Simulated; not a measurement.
# Effective band structure of La3ScCu8Si8 (La on 75 % of the Sc sites, one arrangement)

Aim: the bands of La3ScCu8Si8 (La on 75 % of the Sc sites, one arrangement) unfolded onto the small cell's zone, to see what the second element does to them. Spin–orbit coupling is left out of the bands unless a step names it.

Calculated with an electronic-structure code; DFT, PBEsol+U, plane-wave PAW, default files, scalar-relativistic.

The structure was built from a prototype and need not be the compound's stable phase.

### 1. Set-up

The structure is orthorhombic, space group Immm (No. 71). The conventional cell has a = 5.739 Å, b = 9.923 Å, c = 11.479 Å, α = 90.00°, β = 90.00°, γ = 90.00°. Cu has 4 Si at 2.44 Å and 4 Cu at 2.87 Å and 3 La at 3.20 Å and 1 Sc at 3.20 Å nearest. La has 8 Si at 3.08 Å and 8 Cu at 3.20 Å nearest. Nearest to Sc lie 8 Si at 3.08 Å and 8 Cu at 3.20 Å. Nearest to La lie 8 Si at 3.08 Å and 8 Cu at 3.20 Å. Nearest to Si lie 1 Si at 2.25 Å and 4 Cu at 2.44 Å and 1 Sc at 3.08 Å and 3 La at 3.08 Å. Si has 1 Si at 2.25 Å and 4 Cu at 2.44 Å and 4 La at 3.08 Å nearest. It derives from ScCu2Si2. How the cell was made: substitutional alloy; site: Sc; solute: La; fraction 0.75; sites picked by the rule 'random', which a small cell need not show; lattice typed at the start. Farther neighbours are not listed.

### 2. Relaxation

Atoms near a foreign or missing neighbour move off the ideal sites, so they are relaxed first.

Input file input.yaml:

```yaml
crystal:
  lattice:
    - [-4.0582738316, 4.0582738316, 0.0]
    - [2.0291369158, 6.0874107473, 4.9612773887]
    - [2.0291369158, 6.0874107473, -4.9612773887]
  atoms:
    - { symbol: Cu, position: [0.125, 0.375, 0.875] }
    - { symbol: Cu, position: [0.375, 0.625, 0.125] }
    - { symbol: Cu, position: [0.625, 0.875, 0.375] }
    - { symbol: Cu, position: [0.875, 0.125, 0.625] }
    - { symbol: Cu, position: [0.625, 0.375, 0.875] }
    - { symbol: Cu, position: [0.875, 0.625, 0.125] }
    - { symbol: Cu, position: [0.125, 0.875, 0.375] }
    - { symbol: Cu, position: [0.375, 0.125, 0.625] }
    - { symbol: La, position: [0.0, 0.0, 0.0] }
    - { symbol: Sc, position: [0.25, 0.25, 0.25] }
    - { symbol: La, position: [0.5, 0.5, 0.5] }
    - { symbol: La, position: [0.75, 0.75, 0.75] }
    - { symbol: Si, position: [0.0, 0.38646569, 0.61353431] }
    - { symbol: Si, position: [0.25, 0.63646569, 0.86353431] }
    - { symbol: Si, position: [0.5, 0.88646569, 0.11353431] }
    - { symbol: Si, position: [0.75, 0.13646569, 0.36353431] }
    - { symbol: Si, position: [0.0, 0.61353431, 0.38646569] }
    - { symbol: Si, position: [0.25, 0.86353431, 0.63646569] }
    - { symbol: Si, position: [0.5, 0.11353431, 0.88646569] }
    - { symbol: Si, position: [0.75, 0.36353431, 0.13646569] }
kpoints:
  mp_grid: { grid: [6, 6, 6] }
scf:
  occupations: { method: fermi_dirac, width: 0.05 }
  n_extra_bands: 22
hamiltonian:
  xc: pbesol
  pseudopotentials: { kind: paw }
  hubbard:
    projectors: ortho-atomic
    sites: [{ species: La, l: f, u_eff: 6 }]
output:
  forces: true
relax:
  f_tol: 0.04
  max_steps: 40
```

Run with:

```bash
dft run input.yaml --threads 4 --pin off --max-ram 14336MiB --backend cpu --events-out ev --progress --plain --runs-dir out
```

Numbers of over 12 decimals in the logs are rounded to 6 here.

Output:

```text
scf.n_extra_bands = 22 over 114 filled bands (N_el = 228.0): the run solves 136 bands
Engine: dft, aarch64-unknown-linux-gnu
Pseudopotentials: kind: paw
Pseudopotential: Cu, paw, valence charge 19, recommended cutoff 420 eV (normal), Cu.paw
Pseudopotential: La, paw, valence charge 11, recommended cutoff 420 eV (normal), La.paw
Pseudopotential: Sc, paw, valence charge 11, recommended cutoff 420 eV (normal), Sc.paw
Pseudopotential: Si, paw, valence charge 4, recommended cutoff 420 eV (normal), Si.paw
Functional definition: PBEsol
  exchange = pbesol_x
  correlation = pbesol_c
Crystal: 20 atoms, lattice volume = 326.841 Å³
Basis set: ecut = 420 eV, 6375 PW (Γ), exchange–correlation on 80×120×120 points (8 copies of the dense FFT grid, shifted against one another)
Bands: 136, of which v1, the nominal top of the filled ones, is band 114 counted from 1 (113 counted from 0)
Symmetry: 8 space group operations
Space group: Immm (ITA 71), of the structure as read, at distance tolerance 6.9e-5 Å
k-points: 46 of 216
Non-local potential: Cu, projectors of the file, l = 0: 3, l = 1: 2, l = 2: 3, l = 3: 1
Non-local potential: La, projectors of the file, l = 0: 3, l = 1: 2, l = 2: 2, l = 3: 3
Non-local potential: Sc, projectors of the file, l = 0: 3, l = 1: 2, l = 2: 3, l = 3: 1
Non-local potential: Si, projectors of the file, l = 0: 2, l = 1: 2, l = 2: 2
PAW form: soft (Blöchl's): semilocal exchange-correlation on the pseudo side does not see the compensation charge
PAW frozen core: Cu, regenerated for the run's functional, and the local potential with it (the file was generated under x = pbe(κ = 0.804, μ = 0.219515), c = pbe(β = 0.066725))
PAW frozen core: La, regenerated for the run's functional, and the local potential with it (the file was generated under x = pbe(κ = 0.804, μ = 0.219515), c = pbe(β = 0.066725))
PAW frozen core: Sc, regenerated for the run's functional, and the local potential with it (the file was generated under x = pbe(κ = 0.804, μ = 0.219515), c = pbe(β = 0.066725))
PAW frozen core: Si, regenerated for the run's functional, and the local potential with it (the file was generated under x = pbe(κ = 0.804, μ = 0.219515), c = pbe(β = 0.066725))
PAW one-centre angular grid: Cu, 590 points (default); XC on 64 Gauss nodes
PAW one-centre angular grid: La, 590 points (default); XC on 64 Gauss nodes
PAW one-centre angular grid: Sc, 590 points (default); XC on 64 Gauss nodes
PAW one-centre angular grid: Si, 110 points (default); XC on 64 Gauss nodes
Initial density: superposition of atomic densities (chi_scale 0.1, normalization cell, long waves of neutral atoms under a Hubbard term (reshape's long-wave potential 0.02 eV rms, cloud 3.39 Å wide))
Initial wavefunctions: pseudopotential atomic-orbital guess
Functional: x = pbesol(κ = 0.804, μ = 0.123457), c = pbesol(β = 0.046)
SCF iter   1: F=—  HF=-78358.076321 eV  |F-HF|=—  |Δ(HF+E_count)|=         —  Δρ=6.46e-1  dr2=1.30e3  ethr=3.10e-3  ⟨swp⟩=6.8  Hψ=26726  notcnv=0
preconditioner: auto → Kerker (q_TF=auto, 2.569 Å⁻¹)  [metal: Δε(μ)=0.003 eV  Ē_g=6.608 eV  σ=0.050 eV  W_gap=0.02  n_scr=106 (ndim 8)  ℏωp=25.2 eV  f_vac=0.000  D(μ)=18.89/eV (n_scr^D=182)]
SCF iter   2: F=—  HF=-78509.392521 eV  |F-HF|=—  |Δ(HF+E_count)|=    1.51e2  Δρ=5.14e-1  dr2=4.51e2  ethr=3.10e-3  ⟨swp⟩=14.9  Hψ=40904  notcnv=0  defer=63
SCF iter   3: F=—  HF=-78300.255602 eV  |F-HF|=—  |Δ(HF+E_count)|=    2.09e2  Δρ=1.94e-1  dr2=7.53e1  ethr=3.10e-3  ⟨swp⟩=4.9  Hψ=21263  notcnv=0  defer=595
SCF iter   4: F=—  HF=-78287.657533 eV  |F-HF|=—  |Δ(HF+E_count)|=    1.26e1  Δρ=4.59e-2  dr2=7.96e0  ethr=3.10e-3  ⟨swp⟩=5.7  Hψ=15924  notcnv=0  defer=578
SCF iter   5: F=—  HF=-78288.550241 eV  |F-HF|=—  |Δ(HF+E_count)|=   8.93e-1  Δρ=5.43e-2  dr2=6.57e0  ethr=3.10e-3  ⟨swp⟩=9.5  Hψ=19601  notcnv=0  defer=579
SCF iter   6: F=—  HF=-78287.567548 eV  |F-HF|=—  |Δ(HF+E_count)|=   9.83e-1  Δρ=2.52e-2  dr2=1.43e0  ethr=2.88e-3  ⟨swp⟩=6.7  Hψ=10176  notcnv=0  defer=546
SCF iter   7: F=—  HF=-78287.337485 eV  |F-HF|=—  |Δ(HF+E_count)|=   2.30e-1  Δρ=9.46e-3  dr2=1.82e-1  ethr=6.29e-4  ⟨swp⟩=4.3  Hψ=10982  notcnv=0  defer=540
SCF iter   8: F=—  HF=-78287.329580 eV  |F-HF|=—  |Δ(HF+E_count)|=   7.90e-3  Δρ=4.90e-3  dr2=6.28e-2  ethr=7.97e-5  ⟨swp⟩=5.9  Hψ=13474  notcnv=0  defer=531
SCF iter   9: F=—  HF=-78287.322670 eV  |F-HF|=—  |Δ(HF+E_count)|=   6.91e-3  Δρ=2.27e-3  dr2=1.45e-2  ethr=2.75e-5  ⟨swp⟩=2.3  Hψ=8344  notcnv=0  defer=526
SCF iter  10: F=—  HF=-78287.320912 eV  |F-HF|=—  |Δ(HF+E_count)|=   1.76e-3  Δρ=4.95e-4  dr2=7.01e-4  ethr=6.34e-6  ⟨swp⟩=3.0  Hψ=10606  notcnv=0  defer=525
SCF iter  11: F=—  HF=-78287.320811 eV  |F-HF|=—  |Δ(HF+E_count)|=   1.01e-4  Δρ=9.02e-5  dr2=2.55e-5  ethr=3.08e-7  ⟨swp⟩=2.1  Hψ=9146  notcnv=0  defer=525
SCF iter  12: F=-78287.320807 eV  HF=-78287.320807 eV  |F-HF|=3.80e-7  |Δ(HF+E_count)|=   4.17e-6  Δρ=1.06e-5  dr2=3.15e-7  ethr=1.12e-8  ⟨swp⟩=5.4  Hψ=22893  notcnv=0
SCF 1 converged in 12 iterations: F = -78287.320807 eV  dr2 = 3.15e-7
  greatest PAW one-centre occupation: 1.000 electrons in one spin orbital (limit 2), on the Cu atom at site 7 (counted from 0), in its partial waves of l = 0
relax step   1: F+E_penalty+E_count = -78287.32080689 eV  Δ(F+E_penalty+E_count) = +0.000e0 eV  max|allowed force component| = 1.829e0 eV/Å  Δτ_max = 0.0000 Å  (12 SCF iters, dr2 threshold 4.00e-5 eV, accepted)
Initial density: handed on by an earlier stage of this run
Initial wavefunctions: those handed on with the density
iter 1 solved again at ethr=8.59e-5 eV; its pass at ethr=3.10e-3 eV (dr2=1.96e-1 eV) is discarded
SCF iter   1: F=—  HF=-78287.800695 eV  |F-HF|=—  |Δ(HF+E_count)|=         —  Δρ=4.41e-3  dr2=1.99e-1  ethr=8.59e-5  ⟨swp⟩=1.8  Hψ=19475  notcnv=0  defer=549
preconditioner: auto → Kerker (q_TF=auto, 2.569 Å⁻¹)  [metal: Δε(μ)=0.017 eV  Ē_g=7.941 eV  σ=0.050 eV  W_gap=0.08  n_scr=106 (ndim 8)  ℏωp=25.2 eV  f_vac=0.000  D(μ)=4.68/eV (n_scr^D=16)]
SCF iter   2: F=—  HF=-78287.777838 eV  |F-HF|=—  |Δ(HF+E_count)|=   2.29e-2  Δρ=2.67e-3  dr2=8.65e-2  ethr=8.59e-5  ⟨swp⟩=2.9  Hψ=6415  notcnv=0  defer=549
SCF iter   3: F=—  HF=-78287.779278 eV  |F-HF|=—  |Δ(HF+E_count)|=   1.44e-3  Δρ=6.35e-3  dr2=9.21e-2  ethr=3.79e-5  ⟨swp⟩=2.2  Hψ=9336  notcnv=0  defer=556
SCF iter   4: F=—  HF=-78287.760459 eV  |F-HF|=—  |Δ(HF+E_count)|=   1.88e-2  Δρ=8.39e-4  dr2=3.43e-3  ethr=3.79e-5  ⟨swp⟩=2.4  Hψ=8924  notcnv=0  defer=560
SCF iter   5: F=—  HF=-78287.759964 eV  |F-HF|=—  |Δ(HF+E_count)|=   4.95e-4  Δρ=3.07e-4  dr2=5.92e-4  ethr=1.50e-6  ⟨swp⟩=2.6  Hψ=11101  notcnv=0  defer=556
SCF iter   6: F=—  HF=-78287.759832 eV  |F-HF|=—  |Δ(HF+E_count)|=   1.32e-4  Δρ=1.08e-4  dr2=5.05e-5  ethr=2.60e-7  ⟨swp⟩=2.0  Hψ=9932  notcnv=0  defer=556
SCF iter   7: F=-78287.759821 eV  HF=-78287.759825 eV  |F-HF|=4.13e-6  |Δ(HF+E_count)|=   7.07e-6  Δρ=3.00e-5  dr2=3.32e-6  ethr=2.22e-8  ⟨swp⟩=4.3  Hψ=21278  notcnv=0
SCF 2 converged in 7 iterations: F = -78287.759821 eV  dr2 = 3.32e-6
relax step   2: F+E_penalty+E_count = -78287.75982083 eV  Δ(F+E_penalty+E_count) = -4.390e-1 eV  max|allowed force component| = 8.214e-1 eV/Å  Δτ_max = 0.0544 Å  (7 SCF iters, dr2 threshold 1.00e-4 eV, accepted)
SCF iter   1: F=—  HF=-78287.974201 eV  |F-HF|=—  |Δ(HF+E_count)|=         —  Δρ=7.00e-3  dr2=4.90e-1  ethr=1.86e-3  ⟨swp⟩=5.4  Hψ=15990  notcnv=0  defer=451
preconditioner: auto → Kerker (q_TF=auto, 2.569 Å⁻¹)  [metal: Δε(μ)=0.063 eV  Ē_g=7.985 eV  σ=0.050 eV  W_gap=0.30  n_scr=106 (ndim 8)  ℏωp=25.2 eV  f_vac=0.000  D(μ)=3.54/eV (n_scr^D=16)]
SCF iter   2: F=—  HF=-78287.914240 eV  |F-HF|=—  |Δ(HF+E_count)|=   6.00e-2  Δρ=4.14e-3  dr2=2.29e-1  ethr=2.15e-4  ⟨swp⟩=2.2  Hψ=7787  notcnv=0  defer=547
SCF iter   3: F=—  HF=-78287.931348 eV  |F-HF|=—  |Δ(HF+E_count)|=   1.71e-2  Δρ=1.19e-2  dr2=2.95e-1  ethr=1.01e-4  ⟨swp⟩=3.0  Hψ=9342  notcnv=0  defer=547
SCF iter   4: F=—  HF=-78287.867920 eV  |F-HF|=—  |Δ(HF+E_count)|=   6.34e-2  Δρ=1.04e-3  dr2=5.21e-3  ethr=1.01e-4  ⟨swp⟩=2.0  Hψ=8956  notcnv=0  defer=548
SCF iter   5: F=—  HF=-78287.867082 eV  |F-HF|=—  |Δ(HF+E_count)|=   8.38e-4  Δρ=3.64e-4  dr2=5.26e-4  ethr=2.29e-6  ⟨swp⟩=2.1  Hψ=12322  notcnv=0  defer=541
SCF iter   6: F=—  HF=-78287.866976 eV  |F-HF|=—  |Δ(HF+E_count)|=   1.06e-4  Δρ=1.67e-4  dr2=9.12e-5  ethr=2.31e-7  ⟨swp⟩=2.0  Hψ=10057  notcnv=0  defer=541
SCF iter   7: F=-78287.866944 eV  HF=-78287.866968 eV  |F-HF|=2.33e-5  |Δ(HF+E_count)|=   8.39e-6  Δρ=7.86e-5  dr2=2.02e-5  ethr=1.85e-8  ⟨swp⟩=5.0  Hψ=22354  notcnv=0
SCF 3 converged in 7 iterations: F = -78287.866944 eV  dr2 = 2.02e-5
  greatest PAW one-centre occupation: 1.000 electrons in one spin orbital (limit 2), on the Cu atom at site 5 (counted from 0), in its partial waves of l = 0
relax step   3: F+E_penalty+E_count = -78287.86694436 eV  Δ(F+E_penalty+E_count) = -1.071e-1 eV  max|allowed force component| = 5.669e-1 eV/Å  Δτ_max = 0.1100 Å  (7 SCF iters, dr2 threshold 4.22e-5 eV, accepted)
SCF iter   1: F=—  HF=-78287.966939 eV  |F-HF|=—  |Δ(HF+E_count)|=         —  Δρ=3.64e-3  dr2=2.03e-1  ethr=5.55e-4  ⟨swp⟩=5.4  Hψ=13715  notcnv=0  defer=533
preconditioner: auto → Kerker (q_TF=auto, 2.569 Å⁻¹)  [metal: Δε(μ)=0.067 eV  Ē_g=7.969 eV  σ=0.050 eV  W_gap=0.32  n_scr=106 (ndim 8)  ℏωp=25.2 eV  f_vac=0.000  D(μ)=3.73/eV (n_scr^D=16)]
SCF iter   2: F=—  HF=-78287.945950 eV  |F-HF|=—  |Δ(HF+E_count)|=   2.10e-2  Δρ=2.22e-3  dr2=9.08e-2  ethr=8.89e-5  ⟨swp⟩=2.0  Hψ=7682  notcnv=0  defer=533
SCF iter   3: F=—  HF=-78287.929873 eV  |F-HF|=—  |Δ(HF+E_count)|=   1.61e-2  Δρ=1.21e-3  dr2=8.27e-3  ethr=3.98e-5  ⟨swp⟩=2.3  Hψ=9509  notcnv=0  defer=533
SCF iter   4: F=—  HF=-78287.929622 eV  |F-HF|=—  |Δ(HF+E_count)|=   2.51e-4  Δρ=1.14e-3  dr2=3.06e-3  ethr=3.63e-6  ⟨swp⟩=2.2  Hψ=10049  notcnv=0  defer=533
SCF iter   5: F=—  HF=-78287.929044 eV  |F-HF|=—  |Δ(HF+E_count)|=   5.78e-4  Δρ=3.75e-4  dr2=4.60e-4  ethr=1.34e-6  ⟨swp⟩=2.0  Hψ=11343  notcnv=0  defer=534
SCF iter   6: F=—  HF=-78287.928956 eV  |F-HF|=—  |Δ(HF+E_count)|=   8.80e-5  Δρ=1.16e-4  dr2=6.25e-5  ethr=2.84e-8  ⟨swp⟩=4.0  Hψ=29700  notcnv=0
SCF iter   7: F=-78287.928943 eV  HF=-78287.928945 eV  |F-HF|=2.18e-6  |Δ(HF+E_count)|=   1.08e-5  Δρ=2.54e-5  dr2=3.23e-6  ethr=2.74e-8  ⟨swp⟩=4.0  Hψ=19489  notcnv=0
SCF 4 converged in 7 iterations: F = -78287.928943 eV  dr2 = 3.23e-6
relax step   4: F+E_penalty+E_count = -78287.92894278 eV  Δ(F+E_penalty+E_count) = -6.200e-2 eV  max|allowed force component| = 2.021e-2 eV/Å  Δτ_max = 0.0734 Å  (7 SCF iters, dr2 threshold 6.48e-5 eV, accepted)
iter 1 solved again at ethr=1.41e-9 eV; its pass at ethr=3.10e-3 eV (dr2=3.22e-6 eV) is discarded
SCF iter   1: F=—  HF=-78287.928945 eV  |F-HF|=—  |Δ(HF+E_count)|=         —  Δρ=2.53e-5  dr2=3.22e-6  ethr=1.41e-9  ⟨swp⟩=1.3  Hψ=15368  notcnv=0  defer=534
preconditioner: auto → Kerker (q_TF=auto, 2.569 Å⁻¹)  [metal: Δε(μ)=0.068 eV  Ē_g=7.976 eV  σ=0.050 eV  W_gap=0.32  n_scr=106 (ndim 8)  ℏωp=25.2 eV  f_vac=0.000  D(μ)=3.67/eV (n_scr^D=16)]
SCF iter   2: F=—  HF=-78287.928945 eV  |F-HF|=—  |Δ(HF+E_count)|=   1.93e-7  Δρ=2.47e-5  dr2=2.16e-6  ethr=1.41e-9  ⟨swp⟩=2.0  Hψ=8241  notcnv=0  defer=534
SCF iter   3: F=—  HF=-78287.928945 eV  |F-HF|=—  |Δ(HF+E_count)|=   1.68e-7  Δρ=1.68e-5  dr2=1.27e-6  ethr=9.45e-10  ⟨swp⟩=2.0  Hψ=8287  notcnv=0  defer=534
SCF iter   4: F=-78287.928944 eV  HF=-78287.928944 eV  |F-HF|=7.79e-8  |Δ(HF+E_count)|=   2.38e-7  Δρ=2.07e-6  dr2=8.82e-8  ethr=4.39e-11  ⟨swp⟩=4.0  Hψ=29873  notcnv=0
SCF 5 converged in 4 iterations: F = -78287.928944 eV  dr2 = 8.82e-8
relax step   5: F+E_penalty+E_count = -78287.92894429 eV  Δ(F+E_penalty+E_count) = -1.503e-6 eV  max|allowed force component| = 2.041e-2 eV/Å  Δτ_max = 0.0000 Å  (4 SCF iters, accepted)
NSCF: frozen V_eff on 46 k-points
the band table was solved once a step of the walk had ended and its energy, with any forces and stress, was formed, with the checks that follow a solve (21410 applications of the Hamiltonian). They found nothing against the state; the energy, forces and stress were not computed again (output.eigenvalues in the input reference)
SCF converged after 4 iterations
Free energy (F): -78287.928944 eV
Harris-Foulkes:  -78287.928944 eV  (|F-HF|=7.79e-8)
Internal energy: -78287.895805 eV  (E = F + TS)
E sigma→0 (E₀):  -78287.912375 eV
Entropy (-TS):   -0.033139 eV (-1.657 meV/atom)
Fermi energy:    12.896876 eV
--- Per-component energies (eV) ---
  E_band       = -3526.057174
  E_kinetic    = 3576.720727
  E_local      = -46731.544506  (includes V_loc(G=0)·N_el)
  E_nonlocal   = 3678.992754
  E_hartree    = 20861.621445
  E_xc         = -1685.686234
  E_vxc        = -1891.177976  (∫ρ·V_xc dr)
  E_hubbard    = 0.851262  (on-site DFT+U / exact-exchange correction)
  E_vhub       = 0.845176  (the Hubbard potential's part of the band-sum identity)
  E_paw        = -33894.176760  (= ΣΔE_a)
  E_vpaw       = -3883.139232  (= ΣTr[D̂ρ^β])
  E_aug_tail   = 0.002169  (compensation charges beyond the density's cutoff)
  E_ewald      = -24097.216317
  E_core_change = 2.539656  (= ΣΔE_core)
  E_smearing   = -0.033139  (= −TS)
  E_closure    = 0.000000  (closes the sum)
  Σ components = -78287.928944   (vs F -78287.928944, Δ=0.00e0)
--- Forces (eV/Å), atoms counted from 1 ---
  atom   1  Cu     0.00058210     0.01464112     0.00562194
  atom   2  Cu    -0.00058210    -0.01464112     0.00562194
  atom   3  Cu     0.01464112     0.00058210    -0.00562194
  atom   4  Cu    -0.01464112    -0.00058210    -0.00562194
  atom   5  Cu     0.01464112     0.00058210     0.00562194
  atom   6  Cu    -0.01464112    -0.00058210     0.00562194
  atom   7  Cu     0.00058210     0.01464112    -0.00562194
  atom   8  Cu    -0.00058210    -0.01464112    -0.00562194
  atom   9  La    -0.02041076    -0.02041076     0.00000000
  atom  10  Sc     0.00000000     0.00000000     0.00000000
  atom  11  La     0.02041076     0.02041076     0.00000000
  atom  12  La     0.00000000     0.00000000     0.00000000
  atom  13  Si     0.00732399     0.00732399    -0.00765392
  atom  14  Si     0.00000000     0.00000000    -0.00196223
  atom  15  Si    -0.00732399    -0.00732399    -0.00765392
  atom  16  Si     0.00000000     0.00000000    -0.01607762
  atom  17  Si     0.00732399     0.00732399     0.00765392
  atom  18  Si     0.00000000     0.00000000     0.00196223
  atom  19  Si    -0.00732399    -0.00732399     0.00765392
  atom  20  Si     0.00000000     0.00000000     0.01607762
  max |Σ_I F_I| component: 6.94e-18 eV/Å
--- Band table (eV; the first three rows and the last of 46) ---
  k-point 0: bands = [... 110 lower, 11.9606, 12.3586, 12.4276, 13.0921, 13.1876, 13.7660, 13.8156, 14.1071, ... 18 higher]
  k-point 1: bands = [... 110 lower, 11.9731, 12.0149, 12.5204, 12.6809, 13.5541, 13.6289, 13.9287, 14.0212, ... 18 higher]
  k-point 2: bands = [... 110 lower, 11.6518, 11.9989, 12.0878, 12.6306, 13.2929, 13.3893, 13.9956, 14.1117, ... 18 higher]
  k-point 45: bands = [... 110 lower, 12.5820, 12.5862, 12.6565, 12.6640, 13.1611, 13.2094, 13.8564, 13.8713, ... 18 higher]
Occupation matrices written to <dir>
--- Relaxed structure (5 steps of the walk, 5 accepted, 0 SCFs on fresh bases) ---
  F+E_penalty+E_count = -78287.92894429 eV   max|allowed force component| = 2.041e-2 eV/Å
  atoms:
    - { symbol: Cu, position: [0.122742, 0.374156, 0.879693] }
    - { symbol: Cu, position: [0.377258, 0.620307, 0.125844] }
    - { symbol: Cu, position: [0.623409, 0.879693, 0.374156] }
    - { symbol: Cu, position: [0.876591, 0.125844, 0.620307] }
    - { symbol: Cu, position: [0.623409, 0.374156, 0.879693] }
    - { symbol: Cu, position: [0.876591, 0.620307, 0.125844] }
    - { symbol: Cu, position: [0.122742, 0.879693, 0.374156] }
    - { symbol: Cu, position: [0.377258, 0.125844, 0.620307] }
    - { symbol: La, position: [-0.000692201, 0.000692201, 0.000692201] }
    - { symbol: Sc, position: [0.250000, 0.25, 0.25] }
    - { symbol: La, position: [0.500692, 0.499308, 0.499308] }
    - { symbol: La, position: [0.750000, 0.75, 0.75] }
    - { symbol: Si, position: [0.00394932, 0.373673, 0.618429] }
    - { symbol: Si, position: [0.250000, 0.627083, 0.872917] }
    - { symbol: Si, position: [0.496051, 0.881571, 0.126327] }
    - { symbol: Si, position: [0.750000, 0.129883, 0.370117] }
    - { symbol: Si, position: [0.00394932, 0.618429, 0.373673] }
    - { symbol: Si, position: [0.250000, 0.872917, 0.627083] }
    - { symbol: Si, position: [0.496051, 0.126327, 0.881571] }
    - { symbol: Si, position: [0.750000, 0.370117, 0.129883] }
```

It took 6 min on 4 threads of Arm Neoverse V1, shared host; peak memory 3.3 GiB; 24 min of CPU time.

The steps of the relaxation:

| step | energy less that of the first step (eV) | largest force component (eV/Å) |
| --- | --- | --- |
| 1 | 0.0000 | 1.8294 |
| 2 | -0.4390 | 0.8214 |
| 3 | -0.5461 | 0.5669 |
| 4 | -0.6081 | 0.0202 |
| 5 | -0.6081 | 0.0204 |

The run keeps the 8 symmetry operations that it works with, so distortions that break them were not tested.

The atoms that moved most (Å):

| atom | dx | dy | dz | length |
| --- | --- | --- | --- | --- |
| Si17 | -0.032 | -0.032 | 0.088 | 0.099 |
| Si13 | -0.032 | -0.032 | -0.088 | 0.099 |
| Si19 | 0.032 | 0.032 | 0.088 | 0.099 |
| Si15 | 0.032 | 0.032 | -0.088 | 0.099 |
| Si14 | 0.000 | 0.000 | -0.093 | 0.093 |
| Si18 | 0.000 | 0.000 | 0.093 | 0.093 |
| Si20 | 0.000 | 0.000 | 0.065 | 0.065 |
| Si16 | 0.000 | 0.000 | -0.065 | 0.065 |

Numbers from this step:

- free energy: -78287.9289 eV
- energy at zero smearing: -78287.9124 eV
- smearing term TS: 0.03314 eV
- Fermi energy: 12.90 eV
- symmetry operations: 8

The relaxation ends 30 meV an atom lower, with a largest force component of 0.020 eV/Å.

(Part 1 of 3 ends here.)

[Logs are printed without paths, hosts, clocks, repeated set-up lines and the standing remarks that a program may print on its own settings, such as how far it seeks lower states.]

[Hosts, paths, dates, database ids (printed as entryN), source tags and the programs' standing remarks are cut or masked in the printed files.]

[Maps of the electrostatic potential energy from the program leave out the sawtooth potential of an applied field or a dipole correction, so their vacuum need not be flat; work functions include it.]
